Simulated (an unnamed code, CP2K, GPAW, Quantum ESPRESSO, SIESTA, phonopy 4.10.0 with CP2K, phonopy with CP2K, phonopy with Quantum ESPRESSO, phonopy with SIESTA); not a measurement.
# LiTi (Pm-3m): frozen phonons in the unit cell, part 2 of 2

Wanted: relaxed cell and Γ modes of LiTi (Pm-3m), from more than one program.

Quantum ESPRESSO 7.5; DFT LDA, scalar-relativistic, plane waves, PseudoDojo norm-conserving pseudopotentials (first level; the others are named where they enter).

So far, highest optical zone-centre mode (no LO-TO term) (cm⁻¹): step 5 (force constants by phonopy, Quantum ESPRESSO LDA (own cell)) 440; step 8 (force constants by phonopy, SIESTA LDA DZP (own cell)) 442.

The structure was built from a prototype and need not be the compound's stable phase.

### Step 11. Displaced cells, CP2K GFN1-xTB

Extended tight binding keeps a minimal basis and fitted matrix elements, to save cost against DFT; its parameters were fitted to molecules.

This step: GFN1-xTB tight binding, periodic (CP2K 2026.2).

Input file forces.py:

```python
import os
import numpy as np
from ase.io import read, write
from ase.calculators.cp2k import CP2K
from glob import glob

INP = '''&FORCE_EVAL
 &DFT
  &QS
   METHOD xTB
   EPS_DEFAULT 1E-12
   &XTB
    GFN_TYPE 1
    DO_EWALD T
    CHECK_ATOMIC_CHARGES F
   &END
  &END
  &POISSON
   &EWALD
    EWALD_TYPE SPME
    ALPHA 1.0
    GMAX 75
   &END
  &END
  &KPOINTS
   SCHEME MONKHORST-PACK 14 14 14
   GAMMA_CENTERED T
  &END
  &SCF
   EPS_SCF 1E-6
   SCF_GUESS ATOMIC
   ADDED_MOS 8
   &DIAGONALIZATION
   &END
   &MIXING
    METHOD BROYDEN_MIXING
    ALPHA 0.2
    NBUFFER 10
   &END
   &SMEAR
    METHOD FERMI_DIRAC
    ELECTRONIC_TEMPERATURE 1160
   &END
  &END
 &END
&END'''

def calculator(label):
    return CP2K(command='mpirun -n 2 cp2k.psmp -s', label=label, xc=None, basis_set=None, basis_set_file=None, potential_file=None,
                pseudo_potential=None, cutoff=None, max_scf=200, poisson_solver=None, stress_tensor=False, print_level='MEDIUM', inp=INP)

forces = []
for name in sorted(glob('POSCAR-*')):
    atoms = read(name, format='vasp')
    atoms.calc = calculator(name.replace('POSCAR', 'disp'))
    forces.append(atoms.get_forces())
    print(name, 'energy', round(atoms.get_potential_energy(), 6), 'eV  largest force', round(float(abs(forces[-1]).max()), 5), 'eV/A', flush=True)
    atoms.calc.close()
np.save('forces.npy', np.array(forces))
```

Input file POSCAR:

```
Li Ti
 1.0000000000000000
     3.0934529000000008    0.0000000000000000    0.0000000000000000
     0.0000000000000000    3.0934529000000008    0.0000000000000000
     0.0000000000000000    0.0000000000000000    3.0934529000000008
 Li  Ti 
   1   1
Direct
  0.0000000000000000  0.0000000000000000  0.0000000000000000
  0.5000000000000000  0.5000000000000000  0.5000000000000000
```

Input file displace.py:

```python
import phonopy
from phonopy.interface.calculator import read_crystal_structure, write_supercells_with_displacements

cell, info = read_crystal_structure('POSCAR', interface_mode='vasp')
ph = phonopy.Phonopy(cell, supercell_matrix=[1, 1, 1], primitive_matrix='P')
ph.generate_displacements(distance=0.03)
write_supercells_with_displacements('vasp', ph.supercell, ph.supercells_with_displacements)
ph.save('phonopy_disp.yaml')
print(len(ph.supercells_with_displacements), 'displaced supercells of', len(ph.supercell), 'atoms')
```

On the command line:

```bash
$ python displace.py
$ python forces.py
```

Worked out from the results:

- net force left over, by displaced cell: 0, 0 eV/Å

The largest force component is 0.066 eV/Å.

### Step 12. From forces to phonons, CP2K GFN1-xTB

Input file phonons.py:

```python
import numpy as np
import phonopy

ph = phonopy.load('phonopy_disp.yaml', produce_fc=False, is_nac=False)
f = np.load('forces.npy')
ph.forces = f - f.mean(axis=1, keepdims=True)
ph.produce_force_constants()
ph.symmetrize_force_constants()
ph.run_qpoints([[0, 0, 0]])
print('THz', np.round(ph.qpoints.frequencies[0], 3))
ph.set_irreps([0, 0, 0], degeneracy_tolerance=0.05)
ph.show_irreps()
```

On the command line:

```bash
$ python phonons.py
```

Worked out from the results:

```yaml
highest_optical_zone_centre_mode_no_lo_to_term: 314.7 cm⁻¹
lowest_optical_zone_centre_mode: 314.7 cm⁻¹
```

No LO-TO term; unit eigenvectors of the mass-weighted matrix. The modes at Γ (shares of kinetic energy by element, %):

```csv
mode,frequency (cm⁻¹),symmetry,Li %,Ti %
1,0.0,T1u,13,87
2,0.0,T1u,13,87
3,0.0,T1u,13,87
4,314.7,T1u,87,13
5,314.7,T1u,87,13
6,314.7,T1u,87,13
```

The highest optical mode goes from 440 cm⁻¹ in the first level to 315 cm⁻¹ in the same cell, which was relaxed with LDA and not with GFN1-xTB.

### Step 13. Side by side: Quantum ESPRESSO LDA PseudoDojo 76 (own cell) and CP2K GFN1-xTB

Worked out from the results:

- root-mean-square difference: 124.9 cm⁻¹
- largest difference: 124.9 cm⁻¹

Optical modes, paired by symmetry label. Frequencies side by side, by row:

```csv
q (reciprocal lattice),mode,Quantum ESPRESSO LDA PseudoDojo 76 (own cell) (cm⁻¹),CP2K GFN1-xTB (cm⁻¹)
0 0 0,4,439.6,314.7
0 0 0,5,439.6,314.7
0 0 0,6,439.6,314.7
```

The largest difference on the solved modes is 124.9 cm⁻¹, 28 % of the first level's highest frequency, on a mode that goes from 440 to 315 cm⁻¹.

### Step 14. The ladder

Results are set side by side.

Optical modes at the zone centre, no LO-TO term. Levels:

```csv
level,volume (Å³/atom),highest (cm⁻¹),median (cm⁻¹),lowest optical (cm⁻¹),imaginary modes
Quantum ESPRESSO LDA PseudoDojo 76 (own cell),14.8,439.6,439.6,439.6,0
SIESTA LDA DZP (own cell),14.68,441.7,441.7,441.7,0
CP2K GFN1-xTB,14.8,314.7,314.7,314.7,0
```

The highest mode spans 314.7 to 441.7 cm⁻¹ over the rows.

### Step 15. Outcome

```json
{
 "space group after relaxation": "Pm-3m",
 "highest and lowest optical mode, Quantum ESPRESSO LDA PseudoDojo 76 (own cell)": "440 and 440 cm⁻¹",
 "highest and lowest optical mode, SIESTA LDA DZP (own cell)": "442 and 442 cm⁻¹",
 "highest and lowest optical mode, CP2K GFN1-xTB": "315 and 315 cm⁻¹",
 "highest optical zone-centre mode (no LO-TO term) (first level)": "439.6 cm⁻¹"
}
```

**Reading.** With Quantum ESPRESSO LDA the optical modes of LiTi at the zone centre lie at 440 cm⁻¹, so it is stable at Γ. In the first level's cell, CP2K GFN1-xTB misses Quantum ESPRESSO LDA PseudoDojo 76 by 28 % of its highest frequency (root mean square). Each in its own relaxed cell, SIESTA LDA DZP misses Quantum ESPRESSO LDA PseudoDojo 76 by 0.48 % of its highest frequency (root mean square). SIESTA LDA DZP (own cell) and CP2K GFN1-xTB stand 29 % apart by the same measure. The levels ran on unlike k meshes (12×12×12 and 14×14×14), which enters the differences in a metal. Where modes are paired by rank, a crossing of modes can hide larger changes than these shares show. No phonons were obtained from GPAW LDA szp(dzp). No row of the table has an imaginary mode at the zone centre; other wavevectors were not solved. Fitted and semiempirical models are trusted only near the systems that they were fitted to. These are harmonic frequencies at zero temperature: anharmonic shifts and linewidths and thermal expansion are left out. In a metal the frequencies hang on the k mesh and the smearing, most of all near Kohn anomalies. The runs are without spin polarisation, although the cell has an odd electron count or an open d or f shell, so a magnetic state was not tested. The structure is a hypothetical one, built on a prototype. The electrons are smeared by 0.0999611 and 0.1 eV in the forces, which acts like an electron temperature; in a metal or semimetal, modes can move by several per cent with it and with the k mesh.

[Host names and launcher messages were left out of these logs when they were recorded.]

[Logs are printed without paths, hosts, clocks, repeated set-up lines and the standing remarks that a program may print on its own settings, such as how far it seeks lower states.]

[Hosts, paths, dates, database ids (printed as entryN), source tags and the programs' standing remarks are cut or masked in the printed files.]
